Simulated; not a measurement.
# The alpha-In2S3 ferroelectric layer monolayer under a gate

Aim: charge, voltage and capacitance of the alpha-In2S3 ferroelectric layer monolayer in a field-effect set-up.

Method: plane-wave DFT, PBE-D3(BJ), built-in PAW, in the first sound run; inputs show where later runs differ.

## (1) Starting point

The cell holds 5 atoms: 3 S and 2 In. Its edges and angles: a = 3.940 Å, b = 3.940 Å, c = 44.225 Å, α = 90.0°, β = 90.0°, γ = 120.0°. Vacuum lies along c.

## (2) Relaxing the slab

The starting cell is a guess, so the in-plane lattice and the atoms are relaxed first, with the slab cut off from its images along the normal.

Contents of input.yaml:

```yaml
crystal:
  lattice:
    - [3.94, 0.0, 0.0]
    - [-1.97, 3.4121400909, 0.0]
    - [0.0, 0.0, 44.2250659216]
  atoms:
    - { symbol: S, position: [0.0, 0.0, 0.4250982923] }
    - { symbol: In, position: [0.3333333333, 0.6666666667, 0.4530998919] }
    - { symbol: S, position: [0.3333333333, 0.6666666667, 0.5089505718] }
    - { symbol: In, position: [0.6666666667, 0.3333333333, 0.5466371936] }
    - { symbol: S, position: [0.0, 0.0, 0.5749017077] }
  periodic: [true, true, false]
kpoints:
  mp_grid: { grid: [12, 12, 1] }
hamiltonian:
  xc: pbe
  dispersion: d3bj
scf:
  occupations: { method: fermi_dirac, width: 0.05 }
  convergence: { dr2_threshold: 1.0e-09 }
relax:
  f_tol: 0.004
  max_steps: 90
  cell: {}
output:
  write_potential: true
  write_density: true
  volumetric_format: npy
```

Command:

```sh
> dft run input.yaml --threads 4 --pin off --max-ram 16384MiB --backend cpu --events-out ev --progress --plain --runs-dir out
```

Numbers of over 12 decimals in the logs are rounded to 6 here.

The log of the run:

```text
Warning: relax.cell: scf.convergence.dr2_threshold = 1e-9 eV is looser than the 1.8090195166e-10 eV advised for a relaxation that steers and ends on the stress (1e-10 eV for each atom of the cell: 5, times the square of relax.cell.stress_2d_tol = 0.05 N/m over 16.6 Å (the atoms' height at the walk's start and 5 Å past either face), 3.008e-2 GPa, over a crystal's default 0.05). What an SCF threshold leaves in a stress goes as its square root, and in the free energy as the threshold itself, and one threshold admits the most on a small cell: [figures from the program's tests cut] Set scf.convergence.dr2_threshold to 1.8090195166e-10 eV or tighter. [rest of the remark cut]
Engine: dft, aarch64-unknown-linux-gnu
Pseudopotentials: kind: paw
Pseudopotential: S, paw, valence charge 6, recommended cutoff 420 eV (normal), S.paw
Pseudopotential: In, paw, valence charge 13, recommended cutoff 420 eV (normal), In.paw
Functional definition: PBE
  parameter kappa = 0.804
  parameter beta = 0.066725
  exchange = pbe_x(kappa = kappa, mu = beta*pi^2/3)
  correlation = pbe_c(beta = beta)
Crystal: 5 atoms, lattice volume = 594.554 Å³
Basis set: ecut = 420 eV, 11739 PW (Γ), exchange–correlation on 54×54×600 points (8 copies of the dense FFT grid, shifted against one another)
Bands: 27, of which v1, the nominal top of the filled ones, is band 22 counted from 1 (21 counted from 0)
Symmetry: 6 space group operations
Space group: P3m1 (ITA 156), of the structure as read, at distance tolerance 8.4e-5 Å
k-points: 19 of 144 (time reversal used)
Non-local potential: S, projectors of the file, l = 0: 2, l = 1: 2, l = 2: 2
Non-local potential: In, projectors of the file, l = 0: 2, l = 1: 2, l = 2: 2, l = 3: 2
PAW form: soft (Blöchl's): semilocal exchange-correlation on the pseudo side does not see the compensation charge
PAW one-centre angular grid: S, 110 points (default); XC on 64 Gauss nodes
PAW one-centre angular grid: In, 590 points (default); XC on 64 Gauss nodes
Initial density: superposition of atomic densities (neutral atoms: chi_scale 0, normalization atom), corrected by the library's trained network
Initial wavefunctions: pseudopotential atomic-orbital guess
Functional: x = pbe(κ = 0.804, μ = 0.219515), c = pbe(β = 0.066725)
SCF iter   1: F=—  HF=-13905.623365 eV  |F-HF|=—  |Δ(HF+E_count)|=         —  Δρ=6.07e-4  dr2=1.03e-2  ethr=1.77e-3  ⟨swp⟩=13.3  Hψ=3752  notcnv=0
preconditioner: auto → Resta (q_TF=auto, 1.768 Å⁻¹)  ε∞=1.6  [insulator: Δε(μ)=1.153 eV  Ē_g=12.793 eV  σ=0.050 eV  W_gap=1.00  n_scr=24 (ndim 8)  ℏωp=10.1 eV  f_vac=0.766  D(μ)=0.00/eV (n_scr^D=0)  ε∞_Penn≈1.6  vacuum switching on, ρ_ref=1.2e-2 e/Å³]
SCF iter   2: F=—  HF=-13905.626890 eV  |F-HF|=—  |Δ(HF+E_count)|=   3.52e-3  Δρ=7.08e-4  dr2=3.92e-2  ethr=2.35e-5  ⟨swp⟩=3.5  Hψ=1459  notcnv=0  defer=13
SCF iter   3: F=—  HF=-13905.623442 eV  |F-HF|=—  |Δ(HF+E_count)|=   3.45e-3  Δρ=2.35e-4  dr2=1.84e-3  ethr=2.35e-5  ⟨swp⟩=2.7  Hψ=684  notcnv=0  defer=13
SCF iter   4: F=—  HF=-13905.623630 eV  |F-HF|=—  |Δ(HF+E_count)|=   1.88e-4  Δρ=9.01e-5  dr2=1.29e-4  ethr=4.17e-6  ⟨swp⟩=2.2  Hψ=782  notcnv=0  defer=13
SCF iter   5: F=—  HF=-13905.623734 eV  |F-HF|=—  |Δ(HF+E_count)|=   1.04e-4  Δρ=4.95e-5  dr2=2.84e-5  ethr=2.94e-7  ⟨swp⟩=3.4  Hψ=1012  notcnv=0  defer=13
SCF iter   6: F=—  HF=-13905.623619 eV  |F-HF|=—  |Δ(HF+E_count)|=   1.15e-4  Δρ=2.08e-5  dr2=2.77e-6  ethr=6.45e-8  ⟨swp⟩=2.8  Hψ=875  notcnv=0  defer=13
SCF iter   7: F=—  HF=-13905.623601 eV  |F-HF|=—  |Δ(HF+E_count)|=   1.86e-5  Δρ=6.57e-6  dr2=2.81e-7  ethr=6.31e-9  ⟨swp⟩=3.1  Hψ=1057  notcnv=0  defer=13
SCF iter   8: F=—  HF=-13905.623601 eV  |F-HF|=—  |Δ(HF+E_count)|=   3.37e-7  Δρ=2.07e-6  dr2=4.06e-8  ethr=6.38e-10  ⟨swp⟩=3.0  Hψ=1035  notcnv=0  defer=13
SCF iter   9: F=—  HF=-13905.623601 eV  |F-HF|=—  |Δ(HF+E_count)|=   2.81e-8  Δρ=6.90e-7  dr2=2.84e-9  ethr=9.23e-11  ⟨swp⟩=2.9  Hψ=961  notcnv=0  defer=13
SCF iter  10: F=-13905.623601 eV  HF=-13905.623601 eV  |F-HF|=2.28e-9  |Δ(HF+E_count)|=   2.03e-8  Δρ=2.22e-7  dr2=4.46e-10  ethr=2.27e-12  ⟨swp⟩=11.4  Hψ=4336  notcnv=0
SCF 1 converged in 10 iterations: F = -13905.623601 eV  dr2 = 4.46e-10
  greatest PAW one-centre occupation: 0.985 electrons in one spin orbital (limit 2), on the In atom at site 3 (counted from 0), in its partial waves of l = 2
relax step   1: F+E_penalty+E_count = -13905.62360096 eV  Δ(F+E_penalty+E_count) = +0.000e0 eV  max|allowed force component| = 7.130e-1 eV/Å  Δτ_max = 0.0000 Å  P = -3.097 N/m  Ω = 594.554 Å³  fix = [c, alpha, beta]  reactions: c -0.000 N/m  (10 SCF iters, accepted)
Crystal: 5 atoms, lattice volume = 584.969 Å³
Basis set: ecut = 420 eV, 11595 PW (Γ), exchange–correlation on 54×54×600 points (8 copies of the dense FFT grid, shifted against one another)
Initial density: handed on by an earlier stage of this run
Initial wavefunctions: those handed on with the density
iter 1 solved again at ethr=2.77e-4 eV; its pass at ethr=3.10e-3 eV (dr2=1.22e-1 eV) is discarded
SCF iter   1: F=—  HF=-13905.743604 eV  |F-HF|=—  |Δ(HF+E_count)|=         —  Δρ=3.99e-3  dr2=1.23e-1  ethr=2.77e-4  ⟨swp⟩=2.3  Hψ=4464  notcnv=0
preconditioner: auto → Resta (q_TF=auto, 1.773 Å⁻¹)  ε∞=1.6  [insulator: Δε(μ)=1.264 eV  Ē_g=13.121 eV  σ=0.050 eV  W_gap=1.00  n_scr=24 (ndim 8)  ℏωp=10.2 eV  f_vac=0.775  D(μ)=0.00/eV (n_scr^D=0)  ε∞_Penn≈1.6  vacuum switching on, ρ_ref=1.2e-2 e/Å³]
SCF iter   2: F=—  HF=-13905.744379 eV  |F-HF|=—  |Δ(HF+E_count)|=   7.75e-4  Δρ=2.30e-3  dr2=2.36e-1  ethr=2.77e-4  ⟨swp⟩=6.0  Hψ=1475  notcnv=0  defer=8
SCF iter   3: F=—  HF=-13905.726432 eV  |F-HF|=—  |Δ(HF+E_count)|=   1.79e-2  Δρ=1.72e-3  dr2=5.56e-2  ethr=2.77e-4  ⟨swp⟩=5.2  Hψ=1113  notcnv=0  defer=12
SCF iter   4: F=—  HF=-13905.720863 eV  |F-HF|=—  |Δ(HF+E_count)|=   5.57e-3  Δρ=8.23e-4  dr2=8.75e-3  ethr=1.26e-4  ⟨swp⟩=2.9  Hψ=779  notcnv=0  defer=12
SCF iter   5: F=—  HF=-13905.720119 eV  |F-HF|=—  |Δ(HF+E_count)|=   7.43e-4  Δρ=1.89e-4  dr2=2.69e-4  ethr=1.99e-5  ⟨swp⟩=2.5  Hψ=739  notcnv=0  defer=12
SCF iter   6: F=—  HF=-13905.720199 eV  |F-HF|=—  |Δ(HF+E_count)|=   7.95e-5  Δρ=8.12e-5  dr2=3.24e-5  ethr=6.12e-7  ⟨swp⟩=3.1  Hψ=1054  notcnv=0  defer=12
SCF iter   7: F=—  HF=-13905.720126 eV  |F-HF|=—  |Δ(HF+E_count)|=   7.28e-5  Δρ=2.72e-5  dr2=5.60e-6  ethr=7.36e-8  ⟨swp⟩=3.2  Hψ=1073  notcnv=0  defer=12
SCF iter   8: F=—  HF=-13905.720130 eV  |F-HF|=—  |Δ(HF+E_count)|=   3.39e-6  Δρ=7.70e-6  dr2=1.01e-6  ethr=1.27e-8  ⟨swp⟩=3.3  Hψ=1056  notcnv=0  defer=12
[...]
SCF iter   2: F=—  HF=-13905.743685 eV  |F-HF|=—  |Δ(HF+E_count)|=   1.70e-3  Δρ=9.98e-4  dr2=5.21e-2  ethr=5.28e-5  ⟨swp⟩=4.5  Hψ=1006  notcnv=0  defer=1
SCF iter   3: F=—  HF=-13905.738467 eV  |F-HF|=—  |Δ(HF+E_count)|=   5.22e-3  Δρ=6.79e-4  dr2=4.36e-3  ethr=5.28e-5  ⟨swp⟩=3.3  Hψ=853  notcnv=0  defer=15
SCF iter   4: F=—  HF=-13905.738064 eV  |F-HF|=—  |Δ(HF+E_count)|=   4.03e-4  Δρ=2.09e-4  dr2=3.06e-4  ethr=9.91e-6  ⟨swp⟩=2.5  Hψ=842  notcnv=0  defer=15
SCF iter   5: F=—  HF=-13905.738047 eV  |F-HF|=—  |Δ(HF+E_count)|=   1.63e-5  Δρ=5.13e-5  dr2=1.14e-5  ethr=6.94e-7  ⟨swp⟩=2.7  Hψ=828  notcnv=0  defer=15
SCF iter   6: F=—  HF=-13905.737927 eV  |F-HF|=—  |Δ(HF+E_count)|=   1.20e-4  Δρ=1.81e-5  dr2=2.04e-6  ethr=2.58e-8  ⟨swp⟩=3.3  Hψ=1089  notcnv=0  defer=15
SCF iter   7: F=—  HF=-13905.737906 eV  |F-HF|=—  |Δ(HF+E_count)|=   2.13e-5  Δρ=8.98e-6  dr2=8.82e-7  ethr=4.63e-9  ⟨swp⟩=3.2  Hψ=1062  notcnv=0  defer=15
SCF iter   8: F=—  HF=-13905.737906 eV  |F-HF|=—  |Δ(HF+E_count)|=   6.05e-8  Δρ=3.58e-6  dr2=1.30e-7  ethr=2.00e-9  ⟨swp⟩=3.1  Hψ=919  notcnv=0  defer=15
SCF iter   9: F=—  HF=-13905.737906 eV  |F-HF|=—  |Δ(HF+E_count)|=  9.20e-10  Δρ=1.11e-6  dr2=6.43e-9  ethr=2.95e-10  ⟨swp⟩=3.4  Hψ=1040  notcnv=0  defer=15
SCF iter  10: F=-13905.737906 eV  HF=-13905.737906 eV  |F-HF|=5.86e-10  |Δ(HF+E_count)|=   4.37e-9  Δρ=3.23e-7  dr2=4.62e-10  ethr=2.27e-12  ⟨swp⟩=11.5  Hψ=4471  notcnv=0
SCF 3 converged in 10 iterations: F = -13905.737906 eV  dr2 = 4.62e-10
relax step   3: F+E_penalty+E_count = -13905.73790617 eV  Δ(F+E_penalty+E_count) = -1.780e-2 eV  max|allowed force component| = 1.277e-1 eV/Å  Δτ_max = 0.0665 Å  P = -0.284 N/m  Ω = 580.701 Å³  energy of the carried Pulay correction = +5.485e-4 eV  fix = [c, alpha, beta]  reactions: c -0.000 N/m  (10 SCF iters, accepted)
[...]
relax step   4: F+E_penalty+E_count = -13905.73933018 eV  Δ(F+E_penalty+E_count) = -1.424e-3 eV  max|allowed force component| = 4.643e-2 eV/Å  Δτ_max = 0.0081 Å  P = -0.129 N/m  Ω = 578.371 Å³  energy of the carried Pulay correction = +6.421e-4 eV  fix = [c, alpha, beta]  reactions: c -0.000 N/m  (8 SCF iters, accepted)
[...]
relax step   5: F+E_penalty+E_count = -13905.73962544 eV  Δ(F+E_penalty+E_count) = -2.953e-4 eV  max|allowed force component| = 3.381e-3 eV/Å  Δτ_max = 0.0031 Å  P = -0.011 N/m  Ω = 577.047 Å³  energy of the carried Pulay correction = +6.954e-4 eV  fix = [c, alpha, beta]  reactions: c -0.000 N/m  (8 SCF iters, accepted)
Initial wavefunctions: pseudopotential atomic-orbital guess (no wavefunctions were taken with the density)
iter 1 solved again at ethr=2.06e-7 eV; its pass at ethr=3.10e-3 eV (dr2=9.07e-5 eV) is discarded
SCF iter   1: F=—  HF=-13905.739025 eV  |F-HF|=—  |Δ(HF+E_count)|=         —  Δρ=2.03e-5  dr2=4.10e-7  ethr=2.06e-7  ⟨swp⟩=5.5  Hψ=6371  notcnv=0
preconditioner: auto → Resta (q_TF=auto, 1.777 Å⁻¹)  ε∞=1.6  [insulator: Δε(μ)=1.228 eV  Ē_g=13.052 eV  σ=0.050 eV  W_gap=1.00  n_scr=24 (ndim 8)  ℏωp=10.3 eV  f_vac=0.770  D(μ)=0.00/eV (n_scr^D=0)  ε∞_Penn≈1.6  vacuum switching on, ρ_ref=1.2e-2 e/Å³]
SCF iter   2: F=—  HF=-13905.738887 eV  |F-HF|=—  |Δ(HF+E_count)|=   1.38e-4  Δρ=9.39e-6  dr2=8.43e-8  ethr=9.32e-10  ⟨swp⟩=3.4  Hψ=1402  notcnv=0
SCF iter   3: F=—  HF=-13905.738887 eV  |F-HF|=—  |Δ(HF+E_count)|=   1.22e-7  Δρ=1.81e-6  dr2=4.62e-9  ethr=1.92e-10  ⟨swp⟩=2.7  Hψ=1059  notcnv=0
SCF iter   4: F=—  HF=-13905.738887 eV  |F-HF|=—  |Δ(HF+E_count)|=   5.30e-9  Δρ=3.30e-7  dr2=1.06e-9  ethr=2.27e-12  ⟨swp⟩=18.6  Hψ=5169  notcnv=0
SCF iter   5: F=-13905.738887 eV  HF=-13905.738887 eV  |F-HF|=6.04e-10  |Δ(HF+E_count)|=  7.82e-11  Δρ=1.21e-7  dr2=6.53e-10  ethr=2.27e-12  ⟨swp⟩=9.2  Hψ=3354  notcnv=0
SCF 6 converged in 5 iterations: F = -13905.738887 eV  dr2 = 6.53e-10
relax step   6: F+E_penalty+E_count = -13905.73888726 eV  Δ(F+E_penalty+E_count) = +7.382e-4 eV  max|allowed force component| = 3.370e-3 eV/Å  Δτ_max = 0.0000 Å  P = -0.009 N/m  Ω = 577.047 Å³  fix = [c, alpha, beta]  reactions: c -0.000 N/m  stress off target by 9.29e-3 N/m on what of the cell is left free  SCF on the basis re-selected at this cell (its energy is not comparable with the rows above)  (5 SCF iters)
basis re-selected at this cell: Δ(F+E_penalty+E_count) = +7.382e-4 eV, ΔP = +0.002 N/m vs the last step (what re-selecting the basis moved, of the pressure what is left beyond the Pulay correction that the steps carried, after the strain that the cell walked since its last selection, with what the two solves' SCF thresholds leave and, on support functions, any second-order correction that the steps lacked; it is no m [...]
WARN: The output density's exchange-correlation potential varies sharply where the density is thin. Do not read a vacuum level from v_tot or v_xc, or from such a field of the output density. On a cell that repeats whose density bears no net charge and no dipole along the vacuum's axis use v_es (v_loc + v_h of the components); under efield.dipole_correction with no amplitude use v_es + v_field, which holds any externa [...]
SCF converged after 5 iterations
Free energy (F): -13905.738887 eV
Harris-Foulkes:  -13905.738887 eV  (|F-HF|=6.04e-10)
Internal energy: -13905.738887 eV  (E = F + TS)
E sigma→0 (E₀):  -13905.738887 eV
Entropy (-TS):   -0.000000 eV (-0.000 meV/atom)
Fermi energy:    -5.614852 eV
--- Per-component energies (eV) ---
  E_band       = -669.182548
  E_kinetic    = 805.654214
  E_local      = -115316.929757  (includes V_loc(G=0)·N_el)
  E_nonlocal   = 823.256347
  E_hartree    = 57052.906758
  E_xc         = -719.467394
  E_vxc        = -457.896535  (∫ρ·V_xc dr)
  E_paw        = -10115.746801  (= ΣΔE_a)
  E_vpaw       = -629.082429  (= ΣTr[D̂ρ^β])
  E_aug_tail   = 0.000057  (compensation charges beyond the density's cutoff)
  E_ewald      = 53565.764772
  E_disp       = -1.177085  (pairwise vdW)
  E_smearing   = -0.000000  (= −TS)
  E_closure    = -0.000000  (closes the sum)
  Σ components = -13905.738887   (vs F -13905.738887, Δ=0.00e0)
--- Forces (eV/Å), atoms counted from 1 ---
  atom   1  S      0.00000000     0.00000000    -0.00026555
  atom   2  In     0.00000000    -0.00000000    -0.00114911
  atom   3  S      0.00000000     0.00000000     0.00337144
  atom   4  In     0.00000000     0.00000000    -0.00225386
  atom   5  S      0.00000000    -0.00000000     0.00030220
  max |Σ_I F_I| component: 5.12e-6 eV/Å
--- 2D stress c σ (N/m, compression-positive) ---
       -0.009286      -0.000000      -0.000000
       -0.000000      -0.009286      -0.000000
       -0.000000      -0.000000      -0.000000
  P = ½ c Tr σ = -0.0093 N/m
--- Band table (eV; the first three rows and the last of 19) ---
  k-point 0: bands = [... 18 lower, -6.7270, -6.7270, -6.3420, -6.3420, -5.0721, -3.5209, -2.0313, -1.1488, ... 1 higher]
  k-point 1: bands = [... 18 lower, -6.9266, -6.8650, -6.5661, -6.3115, -4.7672, -3.2402, -1.7536, -1.3521, ... 1 higher]
  k-point 2: bands = [... 18 lower, -7.2612, -7.1564, -6.8140, -6.3006, -4.2441, -2.8989, -1.9751, -1.1379, ... 1 higher]
  k-point 18: bands = [... 18 lower, -8.4584, -8.3789, -7.6954, -6.5143, -3.4256, -3.2289, -1.8431, -0.9831, ... 1 higher]
  the weakly bound empty levels are not read free of the cell's end (no_gap_told)
--- Relaxed structure (5 steps of the walk, 5 accepted, 1 SCFs on fresh bases) ---
  F+E_penalty+E_count = -13905.73888726 eV   max|allowed force component| = 3.370e-3 eV/Å   (the final SCF, on the basis selected at the relaxed cell)
  cell:  # Å, volume = 577.0474 Å³
    - [3.881559, 0.0, 0]
    - [-1.940779, 3.361529, 0]
    - [0, 0, 44.2250659216]
  atoms:
    - { symbol: S, position: [-1.1079364294783268e-17, -3.330669073907781e-17, 0.428086] }
    - { symbol: In, position: [0.333333, 0.666667, 0.454351] }
    - { symbol: S, position: [0.333333, 0.666667, 0.508501] }
    - { symbol: In, position: [0.666667, 0.333333, 0.545097] }
    - { symbol: S, position: [-1.7606082957852448e-17, -3.330669073907781e-17, 0.572652] }
```

Wall time 58 s (4 threads of Arm Neoverse V1, shared host); peak memory 0.9 GiB; 3.7 min of CPU time.

Step by step:

```csv
step,energy less that of the first step (eV),largest force component (eV/Å),volume (Å³)
1,0.0000,0.7130,594.55
2,-0.0965,0.3586,584.97
3,-0.1143,0.1277,580.70
4,-0.1157,0.0464,578.37
5,-0.1160,0.0034,577.05
6*,-0.1153,0.0034,577.05
```

Relaxation steps marked * repeat the geometry before them on a plane-wave basis chosen anew for their cell, so energy and pressure can jump there.

Forces are held to the 6 operations that the run works with; a distortion that breaks them can't arise in this run.

```csv
cell as run,before,after,change
a (Å),3.940,3.882,-1.5 %
b (Å),3.940,3.882,-1.5 %
```

The atoms that moved most (Å, along periodic axes as changes of fractional coordinates times the final cell, across vacuum about the mean position):

```csv
atom,dx,dy,dz,length
S1,0.000,0.000,0.132,0.132
S5,0.000,0.000,-0.099,0.099
In4,0.000,0.000,-0.068,0.068
In2,0.000,0.000,0.055,0.055
S3,0.000,0.000,-0.020,0.020
```

Final coordinates:

```xyz
5
Lattice="3.8816 0.0000 0.0000 -1.9408 3.3615 0.0000 0.0000 0.0000 44.2251" Properties=species:S:1:pos:R:3
S     0.0000    0.0000   18.9321
In    0.0000    2.2410   20.0937
S     0.0000    2.2410   22.4885
In    1.9408    1.1205   24.1070
S     0.0000    0.0000   25.3256
```

The lattice constant a goes from 3.940 to 3.882 Å.

[end of part 1 of 3]

[Logs are printed without paths, hosts, clocks, repeated set-up lines and the standing remarks that a program may print on its own settings, such as how far it seeks lower states.]

[Hosts, paths, dates, database ids (printed as entryN), source tags and the programs' standing remarks are cut or masked in the printed files.]

[Maps of the electrostatic potential energy from the program leave out the sawtooth potential of an applied field or a dipole correction, so their vacuum need not be flat; planar profiles and work functions include it.]
